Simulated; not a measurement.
# BiPb3N (built on the sites of a database entry of Ca3SbN): phonons up a ladder of methods, part 2 of 3

Which level is worth its cost for the vibrations of BiPb3N (built on the sites of a database entry of Ca3SbN)?

DFT PBEsol, scalar-relativistic, plane waves, PAW (the session's first sound run).

So far, highest optical mode at the zone centre (no LO-TO term) (cm⁻¹): step 5 (phonons at this level, cutoff 420 eV, level PBEsol, PAW) 154.

The structure was built from a prototype and need not be the compound's stable phase.

### 6. Relaxation at the next level, cutoff 420 eV, level LDA, PAW

LDA is the simplest rung. It overbinds, so a smaller cell is to be expected. The cell is relaxed at this level first, starting from the base cell; the level goes from PBEsol, PAW to LDA, PAW.

This step: DFT LDA, scalar-relativistic, plane waves, PAW.

Input file input.yaml:

```yaml
crystal:
  lattice:
    - [5.8725011716, 0.0, 0.0]
    - [0.0, 5.8725011716, 0.0]
    - [0.0, 0.0, 5.8725011716]
  atoms:
    - { symbol: Pb, position: [0.0, 0.5, 0.5] }
    - { symbol: Pb, position: [0.5, 0.0, 0.5] }
    - { symbol: Pb, position: [0.5, 0.5, 0.0] }
    - { symbol: Bi, position: [0.5, 0.5, 0.5] }
    - { symbol: "N", position: [0.0, 0.0, 0.0] }
kpoints:
  mp_grid: { grid: [6, 6, 6] }
hamiltonian:
  xc: lda
scf:
  occupations: { method: methfessel_paxton, width: 0.2 }
output:
  forces: true
  stress: true
  eigenvalues: true
relax:
  adjacent_minimum: "off"
  f_tol: 0.001
  max_steps: 60
  cell: { stress_tol: 0.01 }
```

Started as:

```
$ dft run input.yaml --threads 4 --pin off --max-ram 14336MiB --backend cpu --events-out ev --progress --plain --runs-dir out
```

Numbers of over 12 decimals in the logs are rounded to 6 here.

Output:

```text
[...]
Crystal: 5 atoms, lattice volume = 202.521 Å³
Basis set: ecut = 420 eV, 3911 PW (Γ)
Bands: 38, of which v1, the nominal top of the filled ones, is band 31 counted from 1 (30 counted from 0)
Symmetry: 48 space group operations
[...]
k-points: 20 of 216
[...]
--- Relaxed structure (4 steps of the walk, 4 accepted, 2 SCFs on fresh bases) ---
[...]
cell:  # Å, volume = 195.5840 Å³
    - [5.804673, 0, 0]
    - [0, 5.804673, 0]
    - [0, 0, 5.804673]
  atoms:
    - { symbol: Pb, position: [0, 0.5, 0.5] }
    - { symbol: Pb, position: [0.5, 0, 0.5] }
    - { symbol: Pb, position: [0.5, 0.5, 0] }
    - { symbol: Bi, position: [0.5, 0.5, 0.5] }
    - { symbol: N, position: [0, 0, 0] }
[key lines of the parts left out:]
SCF converged after 9 iterations
Free energy (F): -47256.946973 eV
Fermi energy:    5.265307 eV
P = ⅓ Tr σ = -0.0002 GPa (-0.002 kbar)
```

Elapsed: 15 s, on 4 threads of Arm Neoverse V1, shared host; peak memory 0.58 GiB; 58 s of CPU time.

Relaxation path:

| step | energy less that of the first step (eV) | largest force component (eV/Å) | pressure (GPa) | volume (Å³) |
| --- | --- | --- | --- | --- |
| 1 | 0.0000 | 0.0000 | -0.99 | 202.52 |
| 2 | -0.0247 | 0.0000 | -0.02 | 195.80 |
| 3 | -0.0248 | 0.0000 | 0.00 | 195.69 |
| 4* | -0.0221 | 0.0000 | -0.02 | 195.69 |
| 5 | -0.0221 | 0.0000 | 0.00 | 195.58 |
| 6* | -0.0221 | 0.0000 | 0.00 | 195.58 |

Relaxation steps marked * repeat the geometry before them on a plane-wave basis chosen anew for their cell, so energy and pressure can jump there.

The run keeps the 48 symmetry operations that it works with, so distortions that break them were not tested.

| conventional cell, symmetrised | before | after | change |
| --- | --- | --- | --- |
| a (Å) | 5.873 | 5.805 | -1.2 % |
| b (Å) | 5.873 | 5.805 | -1.2 % |
| c (Å) | 5.873 | 5.805 | -1.2 % |
| volume (Å³/atom) | 40.50 | 39.12 | -3.4 % |

Final coordinates:

```xyz
5
Lattice="5.8047 0.0000 0.0000 0.0000 5.8047 0.0000 0.0000 0.0000 5.8047" Properties=species:S:1:pos:R:3 pbc="T T T"
Pb    0.0000    2.9023    2.9023
Pb    2.9023    0.0000    2.9023
Pb    2.9023    2.9023    0.0000
Bi    2.9023    2.9023    2.9023
N     0.0000    0.0000    0.0000
```

Numbers from this step:

* pressure: -1.78e-4 GPa
* volume per atom: 39.12 Å³

The volume is 39.12 Å³/atom, -3.4 % against the base level.

The cell shrank by 3.4 % in volume.

### 7. Phonons at this level, cutoff 420 eV, level LDA, PAW

Phonons at this level's own cell.

input.yaml, the sections that differ from step 6:

```yaml
crystal:
  lattice:
    - [5.8046734158, 0.0, 0.0]
    - [0.0, 5.8046734158, 0.0]
    - [0.0, 0.0, 5.8046734158]
  atoms:
    - { symbol: Pb, position: [0.0, 0.5, 0.5] }
    - { symbol: Pb, position: [0.5, 0.0, 0.5] }
    - { symbol: Pb, position: [0.5, 0.5, 0.0] }
    - { symbol: Bi, position: [0.5, 0.5, 0.5] }
    - { symbol: "N", position: [0.0, 0.0, 0.0] }
output:
  eigenvalues: true
phonons:
  method: dfpt
# kpoints, hamiltonian, scf: as in step 6
# relax: removed
```

Output:

```text
[...]
Crystal: 5 atoms, lattice volume = 195.584 Å³
Basis set: ecut = 420 eV, 3887 PW (Γ), exchange–correlation on 80×80×80 points (8 copies of the dense FFT grid, shifted against one another)
Bands: 38, of which v1, the nominal top of the filled ones, is band 31 counted from 1 (30 counted from 0)
Symmetry: 48 space group operations
k-points: 64 of 216 (irreducible under 8 space group operations)
[...]
k-point 1: bands = [... 27 lower, 1.8674, 4.9055, 4.9055, 4.9973, 6.3686, 6.3963, 6.3963, 6.7702, ... 3 higher]
  k-point 2: bands = [... 27 lower, 3.6280, 4.8036, 4.8036, 5.1811, 6.0591, 6.1725, 6.1725, 6.3411, ... 3 higher]
  k-point 63: bands = [... 27 lower, 3.4396, 5.7939, 5.7939, 5.7939, 6.4329, 6.4329, 6.4329, 6.9829, ... 3 higher]
[...]
ASR residual: 7.196e-5 → 0.000e0 eV/Å²; symmetrization residual: 9.680e-6 eV/Å²
  ASR residual per site (eV/Å²): 7.20e-5 7.20e-5 7.20e-5 1.65e-5 2.25e-5
[...]
[key lines of the parts left out:]
SCF converged after 9 iterations
Free energy (F): -47256.946974 eV
Fermi energy:    5.265307 eV
```

The job ended after 67 s (4 threads; peak memory 1.9 GiB).

Patterns of degenerate modes are one choice out of their space. Modes at Γ, with each element's share of the kinetic energy (negative means imaginary):

| mode | frequency (cm⁻¹) | symmetry | Pb % | Bi % | N % |
| --- | --- | --- | --- | --- | --- |
| 1 | -186.1 | T1u | 6 | 0 | 94 |
| 2 | -186.1 | T1u | 6 | 0 | 94 |
| 3 | -186.1 | T1u | 6 | 0 | 94 |
| 4 | -52.1 | T2u | 100 | 0 | 0 |
| 5 | -52.1 | T2u | 100 | 0 | 0 |
| 6 | -52.1 | T2u | 100 | 0 | 0 |
| 7 | -50.3 | T1u | 66 | 30 | 4 |
| 8 | -50.3 | T1u | 66 | 30 | 4 |
| 9 | -50.3 | T1u | 66 | 30 | 4 |
| 10 | 0.0 | acoustic | 74 | 25 | 2 |
| 11 | 0.0 | acoustic | 74 | 25 | 2 |
| 12 | 0.0 | acoustic | 74 | 25 | 2 |
| 13 | 160.0 | T1u | 55 | 45 | 0 |
| 14 | 160.0 | T1u | 55 | 45 | 0 |
| 15 | 160.0 | T1u | 55 | 45 | 0 |

The highest optical mode at the zone centre (no LO-TO term) is 160.0 cm⁻¹, +6.5 cm⁻¹ against the base run, at a volume -3.4 % from the base. Acoustic zeros apart, the lowest mode solved is imaginary, 186.1i cm⁻¹, so the energy falls along it.

### 8. Relaxation at the next level, cutoff 420 eV, level PBE, PAW

PBE is the common GGA; it tends to give cells a little large. The cell is relaxed at this level first, starting from the base cell; the level goes from PBEsol, PAW to PBE, PAW.

This step: DFT PBE, scalar-relativistic, plane waves, PAW.

Changes to input.yaml since step 7:

```diff
@@ -2,5 +2,5 @@
   lattice:
-    - [5.8046734158, 0.0, 0.0]
-    - [0.0, 5.8046734158, 0.0]
-    - [0.0, 0.0, 5.8046734158]
+    - [5.8725011716, 0.0, 0.0]
+    - [0.0, 5.8725011716, 0.0]
+    - [0.0, 0.0, 5.8725011716]
   atoms:
@@ -14,3 +14,3 @@
 hamiltonian:
-  xc: lda
+  xc: pbe
 scf:
@@ -18,4 +18,9 @@
 output:
+  forces: true
+  stress: true
   eigenvalues: true
-phonons:
-  method: dfpt
+relax:
+  adjacent_minimum: "off"
+  f_tol: 0.001
+  max_steps: 60
+  cell: { stress_tol: 0.01 }
```

Output:

```text
[...]
Crystal: 5 atoms, lattice volume = 202.521 Å³
Basis set: ecut = 420 eV, 3911 PW (Γ), exchange–correlation on 80×80×80 points (8 copies of the dense FFT grid, shifted against one another)
Bands: 38, of which v1, the nominal top of the filled ones, is band 31 counted from 1 (30 counted from 0)
Symmetry: 48 space group operations
[...]
k-points: 20 of 216
[...]
--- Relaxed structure (4 steps of the walk, 4 accepted, 2 SCFs on fresh bases) ---
[...]
cell:  # Å, volume = 214.7081 Å³
    - [5.988014, 0, 0]
    - [0, 5.988014, 0]
    - [0, 0, 5.988014]
  atoms:
    - { symbol: Pb, position: [0, 0.5, 0.500000] }
    - { symbol: Pb, position: [0.5, 0, 0.500000] }
    - { symbol: Pb, position: [0.5, 0.5, 0] }
    - { symbol: Bi, position: [0.5, 0.5, 0.500000] }
    - { symbol: N, position: [0, 0, 0] }
[key lines of the parts left out:]
SCF converged after 7 iterations
Free energy (F): -48490.894456 eV
Fermi energy:    4.795954 eV
P = ⅓ Tr σ = 0.0012 GPa (0.012 kbar)
```

Run time: 17 s. Hardware: 4 threads; peak memory 0.66 GiB.

Relaxation path:

| step | energy less that of the first step (eV) | largest force component (eV/Å) | pressure (GPa) | volume (Å³) |
| --- | --- | --- | --- | --- |
| 1 | 0.0000 | 0.0000 | 1.60 | 202.52 |
| 2 | -0.0521 | 0.0000 | 0.09 | 213.71 |
| 3 | -0.0520 | 0.0000 | 0.01 | 214.40 |
| 4* | -0.0573 | 0.0000 | 0.04 | 214.40 |
| 5 | -0.0572 | 0.0000 | 0.00 | 214.71 |
| 6* | -0.0574 | 0.0000 | 0.00 | 214.71 |

Relaxation steps marked * repeat the geometry before them on a plane-wave basis chosen anew for their cell, so energy and pressure can jump there.

Forces are held to the 48 operations that the run works with; a distortion that breaks them can't arise in this run.

| conventional cell, symmetrised | before | after | change |
| --- | --- | --- | --- |
| a (Å) | 5.873 | 5.988 | +2.0 % |
| b (Å) | 5.873 | 5.988 | +2.0 % |
| c (Å) | 5.873 | 5.988 | +2.0 % |
| volume (Å³/atom) | 40.50 | 42.94 | +6.0 % |

The relaxed structure:

```cif
data_structure
_symmetry_space_group_name_H-M 'P 1'
_symmetry_Int_Tables_number 1
_cell_length_a 5.9880
_cell_length_b 5.9880
_cell_length_c 5.9880
_cell_angle_alpha 90.000
_cell_angle_beta 90.000
_cell_angle_gamma 90.000
_cell_volume 214.71
loop_
_atom_site_label
_atom_site_type_symbol
_atom_site_fract_x
_atom_site_fract_y
_atom_site_fract_z
_atom_site_occupancy
Pb1 Pb 0.00000 0.50000 0.50000 1
Pb2 Pb 0.50000 0.00000 0.50000 1
Pb3 Pb 0.50000 0.50000 0.00000 1
Bi4 Bi 0.50000 0.50000 0.50000 1
N5 N 0.00000 0.00000 0.00000 1
```

The volume is 42.94 Å³/atom, +6.0 % against the base level.

### 9. Phonons at this level, cutoff 420 eV, level PBE, PAW

Phonons at this level's own cell.

input.yaml, the sections that differ from step 8:

```yaml
crystal:
  lattice:
    - [5.9880143459, 0.0, 0.0]
    - [0.0, 5.9880143459, 0.0]
    - [0.0, 0.0, 5.9880143459]
  atoms:
    - { symbol: Pb, position: [0.0, 0.5, 0.5] }
    - { symbol: Pb, position: [0.5, 0.0, 0.5] }
    - { symbol: Pb, position: [0.5, 0.5, 0.0] }
    - { symbol: Bi, position: [0.5, 0.5, 0.5] }
    - { symbol: "N", position: [0.0, 0.0, 0.0] }
output:
  eigenvalues: true
phonons:
  method: dfpt
# kpoints, hamiltonian, scf: as in step 8
# relax: removed
```

Output:

```text
[...]
Crystal: 5 atoms, lattice volume = 214.708 Å³
Basis set: ecut = 420 eV, 4169 PW (Γ), exchange–correlation on 90×90×90 points (8 copies of the dense FFT grid, shifted against one another)
Bands: 38, of which v1, the nominal top of the filled ones, is band 31 counted from 1 (30 counted from 0)
Symmetry: 48 space group operations
k-points: 64 of 216 (irreducible under 8 space group operations)
[...]
k-point 1: bands = [... 27 lower, 1.5106, 4.4917, 4.4917, 4.5632, 5.8249, 5.8382, 5.8382, 6.1384, ... 10 higher]
  k-point 2: bands = [... 27 lower, 3.0923, 4.4063, 4.4063, 4.6997, 5.5583, 5.6188, 5.6188, 5.7437, ... 10 higher]
  k-point 63: bands = [... 27 lower, 3.1838, 5.2504, 5.2504, 5.2504, 5.5605, 5.5605, 5.5605, 6.2388, ... 10 higher]
[...]
ASR residual: 7.254e-5 → 0.000e0 eV/Å²; symmetrization residual: 6.013e-6 eV/Å²
  ASR residual per site (eV/Å²): 3.13e-5 3.13e-5 3.13e-5 2.02e-5 7.25e-5
[...]
[key lines of the parts left out:]
SCF converged after 12 iterations
Free energy (F): -48490.894456 eV
Fermi energy:    4.795954 eV
```

Wall time 97 s (4 threads); peak memory 2.2 GiB; 6.3 min of CPU time.

Patterns of degenerate modes are one choice out of their space. Modes at Γ, with each element's share of the kinetic energy (negative means imaginary):

| mode | frequency (cm⁻¹) | symmetry | Pb % | Bi % | N % |
| --- | --- | --- | --- | --- | --- |
| 1 | -170.2 | T1u | 6 | 0 | 94 |
| 2 | -170.2 | T1u | 6 | 0 | 94 |
| 3 | -170.2 | T1u | 6 | 0 | 94 |
| 4 | -47.5 | T2u | 100 | 0 | 0 |
| 5 | -47.5 | T2u | 100 | 0 | 0 |
| 6 | -47.5 | T2u | 100 | 0 | 0 |
| 7 | -45.0 | T1u | 65 | 30 | 5 |
| 8 | -45.0 | T1u | 65 | 30 | 5 |
| 9 | -45.0 | T1u | 65 | 30 | 5 |
| 10 | 0.0 | acoustic | 74 | 25 | 2 |
| 11 | 0.0 | acoustic | 74 | 25 | 2 |
| 12 | 0.0 | acoustic | 74 | 25 | 2 |
| 13 | 140.9 | T1u | 55 | 45 | 0 |
| 14 | 140.9 | T1u | 55 | 45 | 0 |
| 15 | 140.9 | T1u | 55 | 45 | 0 |

Displacements in mode 1 (-170.2 cm⁻¹), the largest set to 1:
```
Pb1  0.00  0.00 -0.05
Pb2  0.00  0.00 -0.05
Pb3  0.00  0.00  0.01
Bi4  0.00  0.00  0.01
N5   0.00 -0.10  1.00
```

Displacements in mode 15 (140.9 cm⁻¹), the largest set to 1:
```
Pb1  0.00 -0.04  0.04
Pb2  0.00  1.00  0.04
Pb3  0.00 -0.04 -0.97
Bi4  0.00 -0.90  0.88
N5   0.00 -0.08  0.07
```

The highest optical mode at the zone centre (no LO-TO term) is 140.9 cm⁻¹, -12.7 cm⁻¹ against the base run, at a volume +6.0 % from the base. Acoustic zeros apart, the lowest mode solved is imaginary, 170.2i cm⁻¹, so the energy falls along it.

### 10. Relaxation at the next level, cutoff 420 eV, level revPBE, PAW

revPBE binds more weakly than PBE, so it marks the soft end of the GGA family. The cell is relaxed at this level first, starting from the base cell; the level goes from PBEsol, PAW to revPBE, PAW.

This step: DFT revPBE, scalar-relativistic, plane waves, PAW.

Changes to input.yaml since step 9:

```diff
@@ -2,5 +2,5 @@
   lattice:
-    - [5.9880143459, 0.0, 0.0]
-    - [0.0, 5.9880143459, 0.0]
-    - [0.0, 0.0, 5.9880143459]
+    - [5.8725011716, 0.0, 0.0]
+    - [0.0, 5.8725011716, 0.0]
+    - [0.0, 0.0, 5.8725011716]
   atoms:
@@ -14,3 +14,3 @@
 hamiltonian:
-  xc: pbe
+  xc: revpbe
 scf:
@@ -18,4 +18,9 @@
 output:
+  forces: true
+  stress: true
   eigenvalues: true
-phonons:
-  method: dfpt
+relax:
+  adjacent_minimum: "off"
+  f_tol: 0.001
+  max_steps: 60
+  cell: { stress_tol: 0.01 }
```

Output:

```text
[...]
Crystal: 5 atoms, lattice volume = 202.521 Å³
Basis set: ecut = 420 eV, 3911 PW (Γ), exchange–correlation on 80×80×80 points (8 copies of the dense FFT grid, shifted against one another)
Bands: 38, of which v1, the nominal top of the filled ones, is band 31 counted from 1 (30 counted from 0)
Symmetry: 48 space group operations
[...]
k-points: 20 of 216
[...]
--- Relaxed structure (5 steps of the walk, 5 accepted, 2 SCFs on fresh bases) ---
[...]
cell:  # Å, volume = 221.6955 Å³
    - [6.052279, 0, 0]
    - [0, 6.052279, 0.0]
    - [0, 0.0, 6.052279]
  atoms:
    - { symbol: Pb, position: [0, 0.500000, 0.500000] }
    - { symbol: Pb, position: [0.500000, 0, 0.500000] }
    - { symbol: Pb, position: [0.500000, 0.500000, 0] }
    - { symbol: Bi, position: [0.500000, 0.500000, 0.500000] }
    - { symbol: N, position: [0, 0, 0] }
[key lines of the parts left out:]
SCF converged after 6 iterations
Free energy (F): -48536.065185 eV
Fermi energy:    4.652984 eV
P = ⅓ Tr σ = 0.0015 GPa (0.015 kbar)
```

Wall time 19 s (4 threads); peak memory 0.68 GiB; 73 s of CPU time.

The steps of the relaxation:

| step | energy less that of the first step (eV) | largest force component (eV/Å) | pressure (GPa) | volume (Å³) |
| --- | --- | --- | --- | --- |
| 1 | 0.0000 | 0.0000 | 2.38 | 202.52 |
| 2 | -0.1213 | 0.0000 | 0.19 | 219.39 |
| 3 | -0.1218 | 0.0000 | 0.03 | 220.98 |
| 4 | -0.1218 | 0.0000 | 0.00 | 221.27 |
| 5* | -0.1304 | 0.0000 | 0.04 | 221.27 |
| 6 | -0.1303 | 0.0000 | 0.00 | 221.70 |
| 7* | -0.1305 | 0.0000 | 0.00 | 221.70 |

Relaxation steps marked * repeat the geometry before them on a plane-wave basis chosen anew for their cell, so energy and pressure can jump there.

Forces are held to the 48 operations that the run works with; a distortion that breaks them can't arise in this run.

| conventional cell, symmetrised | before | after | change |
| --- | --- | --- | --- |
| a (Å) | 5.873 | 6.052 | +3.1 % |
| b (Å) | 5.873 | 6.052 | +3.1 % |
| c (Å) | 5.873 | 6.052 | +3.1 % |
| volume (Å³/atom) | 40.50 | 44.34 | +9.5 % |

The relaxed structure:

```xyz
5
Lattice="6.0523 0.0000 0.0000 0.0000 6.0523 0.0000 0.0000 0.0000 6.0523" Properties=species:S:1:pos:R:3 pbc="T T T"
Pb    0.0000    3.0261    3.0261
Pb    3.0261    0.0000    3.0261
Pb    3.0261    3.0261    0.0000
Bi    3.0261    3.0261    3.0261
N     0.0000    0.0000    0.0000
```

The volume is 44.34 Å³/atom, +9.5 % against the base level.

### 11. Phonons at this level, cutoff 420 eV, level revPBE, PAW

Phonons at this level's own cell.

input.yaml, the sections that differ from step 10:

```yaml
crystal:
  lattice:
    - [6.0522790541, 0.0, 0.0]
    - [0.0, 6.0522790541, 0.0]
    - [0.0, 0.0, 6.0522790541]
  atoms:
    - { symbol: Pb, position: [0.0, 0.5, 0.5] }
    - { symbol: Pb, position: [0.5, 0.0, 0.5] }
    - { symbol: Pb, position: [0.5, 0.5, 0.0] }
    - { symbol: Bi, position: [0.5, 0.5, 0.5] }
    - { symbol: "N", position: [0.0, 0.0, 0.0] }
output:
  eigenvalues: true
phonons:
  method: dfpt
# kpoints, hamiltonian, scf: as in step 10
# relax: removed
```

Output:

```text
[...]
Crystal: 5 atoms, lattice volume = 221.695 Å³
Basis set: ecut = 420 eV, 4385 PW (Γ), exchange–correlation on 90×90×90 points (8 copies of the dense FFT grid, shifted against one another)
Bands: 38, of which v1, the nominal top of the filled ones, is band 31 counted from 1 (30 counted from 0)
Symmetry: 48 space group operations
k-points: 64 of 216 (irreducible under 8 space group operations)
[...]
k-point 1: bands = [... 27 lower, 1.3976, 4.3671, 4.3671, 4.4324, 5.6484, 5.6556, 5.6556, 5.9382, ... 10 higher]
  k-point 2: bands = [... 27 lower, 2.9168, 4.2877, 4.2877, 4.5549, 5.4004, 5.4404, 5.4404, 5.5611, ... 10 higher]
  k-point 63: bands = [... 27 lower, 3.1160, 5.0790, 5.0790, 5.0790, 5.2724, 5.2724, 5.2724, 5.9930, ... 10 higher]
[...]
ASR residual: 4.770e-5 → 0.000e0 eV/Å²; symmetrization residual: 4.969e-6 eV/Å²
  ASR residual per site (eV/Å²): 3.86e-5 3.86e-5 3.86e-5 4.77e-5 4.38e-6
[...]
[key lines of the parts left out:]
SCF converged after 12 iterations
Free energy (F): -48536.065185 eV
Fermi energy:    4.652984 eV
```

Run time: 1.7 min. Hardware: 4 threads; peak memory 2.3 GiB.

The highest optical mode at the zone centre (no LO-TO term) is 132.6 cm⁻¹, -20.9 cm⁻¹ against the base run, at a volume +9.5 % from the base. Acoustic zeros apart, the lowest mode solved is imaginary, 166.4i cm⁻¹, so the energy falls along it.

(Continued in part 3 of 3.)

[Logs are printed without paths, hosts, clocks, repeated set-up lines and the standing remarks that a program may print on its own settings, such as how far it seeks lower states.]

[Hosts, paths, dates, database ids (printed as entryN), source tags and the programs' standing remarks are cut or masked in the printed files.]
